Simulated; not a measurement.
# Which shape does a chain of Bi atoms take?

Several starts are relaxed for a free Bi wire one or two atoms wide. Which ends lowest, and how do the shapes conduct?

How it was computed: unnamed code, plane waves with PAW datasets at the program's default cutoffs, Fermi-Dirac smearing of 0.05 eV, chains in boxes 7.5 Å wide or more, moments seeded when the perfect chain is relaxed. PBE, no spin-orbit coupling; each start relaxes its atoms and period within its symmetry. Energies are at zero smearing, an atom, against the lowest. Moments are absolute ones, the integral of |ρ↑ − ρ↓|.

What came out:

```tsv
start	end shape	length an atom (Å)	shortest bond (Å)	moment an atom (μB)	energy (meV)	G (G₀)	gap (eV)
zigzag	zigzag	2.09	2.90	0.00	0	1.00	0.00
triangles	strip of triangles	1.58	3.15	0.00	164	5.00	0.00
linear	straight	2.86	2.86	0.00	566	3.00	0.00
dimer	straight	2.86	2.86	0.00	566	3.00	0.00
```

What this shows: The lowest energy comes from the zigzag start, which ends as a zigzag, 566 meV an atom under the linear chain with one atom a cell. The next lies 164 meV higher (triangles start). The conductance runs from 1.00 G₀ (zigzag start) to 5.00 G₀ (triangles start). Starts not in the table: antiparallel.

**Limits.** G is the ballistic value of the perfect, endless wire, half a G₀ a channel and spin, broadened at 300 K; a real contact scatters. Only planar forms with one or two atoms a cell were tried, each within the symmetry of its start; alternating bonds in a zigzag, helices and thicker wires were not. Meshes were fixed at the starting length, so energies are good to 15 or 20 meV and lengths to a few per cent; moments are the relaxation's, and the run that gives G can hold a somewhat different one. A wire pulled between tips is under tension, which favours longer forms than the free minimum. Spin-orbit coupling matters for this element. Series of this kind are told only where this holds: four starts or more, in boxes that share their narrower side and keep the chain far from its images. 25 of 55 did.

Wall times in the study that this comes from, which may hold more runs than are used here (Bi, cutoff 420 eV), on shared hosts:

| run | level | atoms | k-mesh | hardware | wall time |
| --- | --- | --- | --- | --- | --- |
| cell relaxation | PBE, spin-polarised | 1 | 1×1×30 | 4 threads of Arm Neoverse V1 | 7 s |
| SCF, transmission, bands and DOS | PBE | 1 | 1×1×29 | 4 threads of Arm Neoverse V1 | 11 s |
| cell relaxation | PBE, spin-polarised | 2 | 1×1×17 | 4 threads of Arm Neoverse V2 | 18 s |
| SCF, transmission, bands and DOS | PBE | 2 | 1×1×20 | 4 threads of Arm Neoverse V2 | 34 s |
| cell relaxation | PBE, spin-polarised | 2 | 1×1×28 | 4 threads of Arm Neoverse V2 | 25 s |
| SCF, transmission, bands and DOS | PBE | 2 | 1×1×26 | 4 threads of Arm Neoverse V2 | 38 s |
| cell relaxation | PBE, spin-polarised | 2 | 1×1×15 | 4 threads of Arm Neoverse V2 | 32 s |
| SCF, transmission, bands and DOS | PBE | 2 | 1×1×15 | 4 threads of Arm Neoverse V2 | 37 s |

[Logs are printed without paths, hosts, clocks, repeated set-up lines and the standing remarks that a program may print on its own settings, such as how far it seeks lower states.]
